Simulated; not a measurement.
# Dielectric response of Li2O (111) films, part 2 of 2

How well do thin antifluorite Li2O (111) films screen a perpendicular field?

Plane-wave DFT, r2SCAN, built-in PAW.

So far. Step 14 (Field on, atoms free, 9 atoms, units 3, field -0.05 V/Å): The dipole is -0.0205 e·Å, and the gap on the mesh 3.444 eV. Step 15 (Response with the atoms relaxed, 9 atoms, units 3): The induced dipole is that of a conductor 8.04 Å thick.

### Step 16. Relaxation, 15 atoms, units 5

This step: plane-wave DFT, r2SCAN, built-in PAW.

System of this step: Li2O (111), 5 units. The cell holds 15 atoms: 10 Li and 5 O. Cell: a = 3.267 Å, b = 3.267 Å, c = 30.003 Å, α = 90.0°, β = 90.0°, γ = 120.0°. It derives from Li2O (antifluorite Li2O). Vacuum lies along c.

The input, input.yaml:

```yaml
crystal:
  lattice:
    - [3.26683333, 0.0, 0.0]
    - [-1.63341666, 2.82916065, 0.0]
    - [0.0, 0.0, 30.0031120965]
  atoms:
    - { symbol: Li, position: [0.66666667, 0.33333333, 0.2999688823] }
    - { symbol: O, position: [0.33333333, 0.66666667, 0.322194562] }
    - { symbol: Li, position: [0.0, 0.0, 0.3444202418] }
    - { symbol: Li, position: [0.33333333, 0.66666667, 0.3888716013] }
    - { symbol: O, position: [0.0, 0.0, 0.411097281] }
    - { symbol: Li, position: [0.66666667, 0.33333333, 0.4333229608] }
    - { symbol: Li, position: [0.0, 0.0, 0.4777743203] }
    - { symbol: O, position: [0.66666667, 0.33333333, 0.5] }
    - { symbol: Li, position: [0.33333333, 0.66666667, 0.5222256797] }
    - { symbol: Li, position: [0.66666667, 0.33333333, 0.5666770392] }
    - { symbol: O, position: [0.33333333, 0.66666667, 0.588902719] }
    - { symbol: Li, position: [0.0, 0.0, 0.6111283987] }
    - { symbol: Li, position: [0.33333333, 0.66666667, 0.6555797582] }
    - { symbol: O, position: [0.0, 0.0, 0.677805438] }
    - { symbol: Li, position: [0.66666667, 0.33333333, 0.7000311177] }
kpoints:
  mp_grid: { grid: [12, 12, 1] }
hamiltonian:
  xc: r2scan
scf:
  occupations: { method: fixed }
  convergence: { dr2_threshold: 1.0e-09 }
efield:
  axis: 3
  dipole_correction: true
  ramp_position: 0.97
  ramp_width: 0.06
relax:
  f_tol: 0.003
  max_steps: 100
output:
  eigenvalues: true
  dos: { projected: true, e_range: [-7, 7] }
  write_potential: true
  write_density: true
  volumetric_format: npy
checkpoint:
  write: rel5.run
  compress: false
  write_wavefunctions: false
```

On the command line:

```
$ dft run input.yaml --threads 4 --pin off --max-ram 12288MiB --backend cpu --events-out ev --progress --plain --runs-dir out
```

Wall time 92 s (4 threads of Arm Neoverse V1, shared host); peak memory 1.2 GiB; 6.1 min of CPU time.

Relaxation path:

| step | energy less that of the first step (eV) | largest force component (eV/Å) |
| --- | --- | --- |
| 1 | 0.0000 | 0.2636 |
| 2 | -0.0179 | 0.0938 |
| 3 | -0.0241 | 0.0227 |
| 4 | -0.0245 | 0.0089 |
| 5 | -0.0245 | 0.0003 |

The run keeps the 6 symmetry operations that it works with, so distortions that break them were not tested.

The atoms that moved most (Å):

| atom | dx | dy | dz | length |
| --- | --- | --- | --- | --- |
| Li15 | 0.000 | 0.000 | -0.128 | 0.128 |
| Li1 | 0.000 | 0.000 | 0.128 | 0.128 |
| O14 | 0.000 | 0.000 | -0.075 | 0.075 |
| O2 | 0.000 | 0.000 | 0.075 | 0.075 |
| Li3 | 0.000 | 0.000 | 0.070 | 0.070 |
| Li13 | 0.000 | 0.000 | -0.070 | 0.070 |
| Li4 | 0.000 | 0.000 | 0.053 | 0.053 |
| Li12 | 0.000 | 0.000 | -0.053 | 0.053 |

Running mean over 2.667 Å of the planar mean; the ramp of the sawtooth is left out. Table of electron's electrostatic potential energy less the highest filled level by z:

| z (Å) | electron's electrostatic potential energy less the highest filled level (eV) |
| --- | --- |
| 3.5 | 4.19 |
| 4.0 | 4.19 |
| 4.5 | 4.19 |
| 5.0 | 4.19 |
| 5.5 | 4.19 |
| 6.0 | 4.18 |
| 6.5 | 4.16 |
| 7.0 | 4.08 |
| 7.5 | 3.73 |
| 8.0 | 2.78 |
| 8.5 | 1.24 |
| 9.0 | -0.126 |
| 9.5 | -0.889 |
| 10.0 | -1.20 |
| 10.5 | -1.33 |
| 11.0 | -1.33 |
| 11.5 | -1.29 |
| 12.0 | -1.25 |
| 12.5 | -1.23 |
| 13.0 | -1.27 |
| 13.5 | -1.32 |
| 14.0 | -1.31 |
| 14.5 | -1.26 |
| 15.0 | -1.23 |
| 15.5 | -1.26 |
| 16.0 | -1.31 |
| 16.5 | -1.32 |
| 17.0 | -1.27 |
| 17.5 | -1.23 |
| 18.0 | -1.25 |
| 18.5 | -1.29 |
| 19.0 | -1.33 |
| 19.5 | -1.33 |
| 20.0 | -1.20 |
| 20.5 | -0.892 |
| 21.0 | -0.132 |
| 21.5 | 1.23 |
| 22.0 | 2.77 |
| 22.5 | 3.73 |
| 23.0 | 4.08 |
| 23.5 | 4.16 |
| 24.0 | 4.18 |
| 24.5 | 4.19 |
| 25.0 | 4.19 |
| 25.5 | 4.19 |
| 26.0 | 4.19 |
| 26.5 | 4.19 |

The relaxation took 5 steps and lowered the energy by 0.024 eV; the largest force on the free atoms ends at 3.3e-4 eV/Å.

The gap is 3.54 eV, with the valence edge 4.19 eV and the conduction edge 0.65 eV under the upper vacuum level.

### Step 17. Atoms held, 15 atoms, units 5, field 0.05 V/Å

The input, input.yaml:

```yaml
crystal:
  lattice:
    - [3.2668333279, -2.9e-09, 0.0]
    - [-1.6334166614, 2.8291606533, 0.0]
    - [0.0, 0.0, 30.0031120965]
  atoms:
    - { symbol: Li, position: [0.6666666667, 0.3333333333, 0.3042248976] }
    - { symbol: O, position: [0.3333333333, 0.6666666667, 0.3246982259] }
    - { symbol: Li, position: [0.0, 0.0, 0.3467400088] }
    - { symbol: Li, position: [0.3333333333, 0.6666666667, 0.3906325168] }
    - { symbol: O, position: [0.0, 0.0, 0.412479561] }
    - { symbol: Li, position: [0.6666666667, 0.3333333333, 0.4343274102] }
    - { symbol: Li, position: [0.0, 0.0, 0.4781476458] }
    - { symbol: O, position: [0.6666666667, 0.3333333333, 0.5] }
    - { symbol: Li, position: [0.3333333333, 0.6666666667, 0.5218523544] }
    - { symbol: Li, position: [0.6666666667, 0.3333333333, 0.5656725898] }
    - { symbol: O, position: [0.3333333333, 0.6666666667, 0.5875204392] }
    - { symbol: Li, position: [0.0, 0.0, 0.6093674836] }
    - { symbol: Li, position: [0.3333333333, 0.6666666667, 0.6532599912] }
    - { symbol: O, position: [0.0, 0.0, 0.6753017737] }
    - { symbol: Li, position: [0.6666666667, 0.3333333333, 0.6957751019] }
kpoints:
  mp_grid: { grid: [12, 12, 1] }
hamiltonian:
  xc: r2scan
scf:
  occupations: { method: fixed }
  convergence: { dr2_threshold: 1.0e-10 }
efield:
  axis: 3
  dipole_correction: true
  ramp_position: 0.97
  ramp_width: 0.06
  amplitude: 0.05
output:
  write_potential: true
  write_density: true
  volumetric_format: npy
```

Elapsed: 26 s, on 4 threads; peak memory 1.2 GiB.

The dipole is 0.0243 e·Å, and the gap on the mesh 3.304 eV.

### Step 18. Single point, 15 atoms, units 5, field -0.05 V/Å

input.yaml, as its differences from that of step 17:

```diff
@@ -33,3 +33,3 @@
   ramp_width: 0.06
-  amplitude: 0.05
+  amplitude: -0.05
 output:
```

It took 26 s on 4 threads; peak memory 1.2 GiB; 1.7 min of CPU time.

The dipole is -0.0243 e·Å, and the gap on the mesh 3.304 eV.

### Step 19. Response with the atoms held, 15 atoms, units 5

This step: plane-wave DFT, r2SCAN, built-in PAW; response to a field along the normal, atoms held.

Local field over the applied field, running mean. From the potentials at -0.05 and 0.05 V/Å; running mean over 2.667 Å, taken twice. Local field over applied field against z:

| z (Å) | local field over applied field |
| --- | --- |
| 5 | 0.992 |
| 6 | 0.956 |
| 7 | 0.836 |
| 8 | 0.621 |
| 9 | 0.412 |
| 10 | 0.320 |
| 11 | 0.331 |
| 12 | 0.355 |
| 13 | 0.364 |
| 14 | 0.366 |
| 15 | 0.366 |
| 16 | 0.366 |
| 17 | 0.364 |
| 18 | 0.355 |
| 19 | 0.331 |
| 20 | 0.320 |
| 21 | 0.412 |
| 22 | 0.620 |
| 23 | 0.836 |
| 24 | 0.956 |
| 25 | 0.992 |

The induced dipole is that of a conductor 9.53 Å thick.

### Step 20. Relaxing in the field, 15 atoms, units 5, field 0.05 V/Å

This step: plane-wave DFT, r2SCAN, built-in PAW.

input.yaml, as its differences from that of step 18:

```diff
@@ -33,3 +33,6 @@
   ramp_width: 0.06
-  amplitude: -0.05
+  amplitude: 0.05
+relax:
+  f_tol: 0.0006
+  max_steps: 70
 output:
```

Run time: 61 s. Hardware: 4 threads; peak memory 1.2 GiB; 4 min of CPU time.

The relaxation took 4 steps and lowered the energy by 1.9e-4 eV; the largest force on the free atoms ends at 1.9e-4 eV/Å.

The dipole is 0.0320 e·Å, and the gap on the mesh 3.421 eV.

### Step 21. Field on, atoms free, 15 atoms, units 5, field -0.05 V/Å

input.yaml, as its differences from that of step 20:

```diff
@@ -33,3 +33,3 @@
   ramp_width: 0.06
-  amplitude: 0.05
+  amplitude: -0.05
 relax:
```

Wall time 59 s (4 threads); peak memory 1.2 GiB.

The relaxation took 4 steps and lowered the energy by 1.9e-4 eV; the largest force on the free atoms ends at 1.9e-4 eV/Å.

The dipole is -0.0320 e·Å, and the gap on the mesh 3.421 eV.

### Step 22. Response with the atoms relaxed, 15 atoms, units 5

This step: plane-wave DFT, r2SCAN, built-in PAW; response to a field along the normal, atoms relaxed.

Local field over the applied field, running mean. From the potentials at -0.05 and 0.05 V/Å; running mean over 2.667 Å, taken twice. Local field over applied field against z:

| z (Å) | local field over applied field |
| --- | --- |
| 4.5 | 0.997 |
| 5.0 | 0.994 |
| 5.5 | 0.985 |
| 6.0 | 0.968 |
| 6.5 | 0.912 |
| 7.0 | 0.785 |
| 7.5 | 0.662 |
| 8.0 | 0.518 |
| 8.5 | 0.349 |
| 9.0 | 0.198 |
| 9.5 | 0.144 |
| 10.0 | 0.126 |
| 10.5 | 0.104 |
| 11.0 | 0.121 |
| 11.5 | 0.147 |
| 12.0 | 0.158 |
| 12.5 | 0.152 |
| 13.0 | 0.146 |
| 13.5 | 0.145 |
| 14.0 | 0.147 |
| 14.5 | 0.147 |
| 15.0 | 0.148 |
| 15.5 | 0.147 |
| 16.0 | 0.147 |
| 16.5 | 0.145 |
| 17.0 | 0.146 |
| 17.5 | 0.152 |
| 18.0 | 0.158 |
| 18.5 | 0.147 |
| 19.0 | 0.121 |
| 19.5 | 0.104 |
| 20.0 | 0.126 |
| 20.5 | 0.144 |
| 21.0 | 0.197 |
| 21.5 | 0.348 |
| 22.0 | 0.517 |
| 22.5 | 0.661 |
| 23.0 | 0.784 |
| 23.5 | 0.912 |
| 24.0 | 0.968 |
| 24.5 | 0.985 |
| 25.0 | 0.994 |
| 25.5 | 0.997 |

The induced dipole is that of a conductor 12.53 Å thick.

### Step 23. Electronic ε from the series

This step: plane-wave DFT, r2SCAN, built-in PAW; permittivity from the thickness series, atoms held.

Each added layer adds t(1 − 1/ε) to the dipole term, so the slope against thickness gives ε without a choice of where the film ends.

Numbers from this step:

* slope: 0.6333
* intercept of the fit: 2.094 Å
* ε of the interior: 2.727

Table of equivalent conductor thickness by distance between the outer atoms:

| distance between the outer atoms (Å) | equivalent conductor thickness (Å) |
| --- | --- |
| 3.87 | 4.54 |
| 6.50 | 6.21 |
| 11.75 | 9.53 |

By hand, from the thinnest and the thickest film: slope = (9.533 − 4.543) / (11.748 − 3.869) = 0.633, so ε = 1/(1 − 0.633) = 2.73.

### Step 24. Static ε from the series

This step: plane-wave DFT, r2SCAN, built-in PAW; permittivity from the thickness series, atoms relaxed.

The same fit for the relaxed films. The nearer its slope lies to 1, the more ε hangs on small errors.

Numbers from this step:

```
slope                : 0.8535
intercept of the fit : 2.499 Å
ε of the interior    : 6.828
```

Equivalent conductor thickness against distance between the outer atoms:

| distance between the outer atoms (Å) | equivalent conductor thickness (Å) |
| --- | --- |
| 3.87 | 5.80 |
| 6.50 | 8.04 |
| 11.75 | 12.5 |

By hand, from the thinnest and the thickest film: slope = (12.526 − 5.802) / (11.748 − 3.869) = 0.853, so ε = 1/(1 − 0.853) = 6.82. One nm of such a film has the capacitance of 3.9/6.82 = 0.57 nm of SiO₂ (its equivalent oxide thickness).

### Step 25. A changed input

This step: plane-wave DFT, r2SCAN, built-in PAW, but for the change named below.

System of this step: Li2O (111), 2 units. The cell holds 6 atoms: 4 Li and 2 O. Cell: a = 3.267 Å, b = 3.267 Å, c = 22.001 Å, α = 90.0°, β = 90.0°, γ = 120.0°. It derives from Li2O (antifluorite Li2O). Vacuum lies along c.

An input spoilt on purpose, to show how the run answers: it repeats the earlier run at 0.05 V/Å, 2 units with magnetization.spin_polarized to [1, 2], and scf.max_iter set to 60.

The input, input.yaml:

```yaml
crystal:
  lattice:
    - [3.2668333279, -2.9e-09, 0.0]
    - [-1.6334166614, 2.8291606533, 0.0]
    - [0.0, 0.0, 22.0010373655]
  atoms:
    - { symbol: Li, position: [0.6666666667, 0.3333333333, 0.4120724282] }
    - { symbol: O, position: [0.3333333333, 0.6666666667, 0.4399728104] }
    - { symbol: Li, position: [0.0, 0.0, 0.4700201971] }
    - { symbol: Li, position: [0.3333333333, 0.6666666667, 0.5299798002] }
    - { symbol: O, position: [0.0, 0.0, 0.5600271911] }
    - { symbol: Li, position: [0.6666666667, 0.3333333333, 0.587927573] }
kpoints:
  mp_grid: { grid: [12, 12, 1] }
hamiltonian:
  xc: r2scan
scf:
  occupations: { method: fixed }
  convergence: { dr2_threshold: 1.0e-10 }
  max_iter: 60
efield:
  axis: 3
  dipole_correction: true
  ramp_position: 0.97
  ramp_width: 0.06
  amplitude: 0.05
output:
  write_potential: true
  write_density: true
  volumetric_format: npy
magnetization:
  spin_polarized: [1, 2]
```

The job ended after 0.02 s (4 threads; peak memory 0.022 GiB).

The program refused the input before any cycle.

The program's message: “Error: YAML parse error: error: line 32 column 19: expected string scalar”

The fault put into the input: a value of the wrong type.

### Step 26. Varying the input

This step: plane-wave DFT, r2SCAN, built-in PAW.

Another changed input: it repeats the earlier run at 0.05 V/Å, 2 units with scf.n_extra_bands to 1, accuracy to low, scf.occupations.method from fixed to gaussian and scf.occupations.width to 0.3.

input.yaml, as its differences from that of step 25:

```diff
@@ -17,5 +17,5 @@
 scf:
-  occupations: { method: fixed }
+  occupations: { method: gaussian, width: 0.3 }
   convergence: { dr2_threshold: 1.0e-10 }
-  max_iter: 60
+  n_extra_bands: 1
 efield:
@@ -30,3 +30,2 @@
   volumetric_format: npy
-magnetization:
-  spin_polarized: [1, 2]
+accuracy: low
```

The job ended after 4.9 s (4 threads; peak memory 0.57 GiB; 19 s of CPU time).

| quantity | this run | earlier run | difference |
| --- | --- | --- | --- |
| dipole along the normal (e·Å) | 0.01160 | 0.01160 | 9.1e-7 |
| gap on the k-mesh (eV) | 3.383 | 3.382 | 5.6e-5 |

Nothing in the table moves by 0.01 in its unit (for the dipole 0.5 % and 5e-5 e·Å). The run took 10 SCF cycles against 11.

The change did no harm here.

### Step 27. Outcome

| Item | Value |
| --- | --- |
| electronic ε from the thickness series | 2.73 |
| static ε from the thickness series | 6.83 |
| local electronic ε, middle of 5 units | 2.73 |

**Reading.** The films give an electronic ε of 2.73 and a static ε of 6.83. The slope of the series and the field inside the thickest film give 2.73 and 2.73, in agreement. Ions raise ε from 2.73 to 6.83. The in-plane lattice constants are held at typed bulk values. Semilocal functionals tend to overestimate the electronic ε a little.

[Logs are printed without paths, hosts, clocks, repeated set-up lines and the standing remarks that a program may print on its own settings, such as how far it seeks lower states.]

[Hosts, paths, dates, database ids (printed as entryN), source tags and the programs' standing remarks are cut or masked in the printed files.]

[Maps of the electrostatic potential energy from the program leave out the sawtooth potential of an applied field or a dipole correction, so their vacuum need not be flat; planar profiles and work functions include it.]
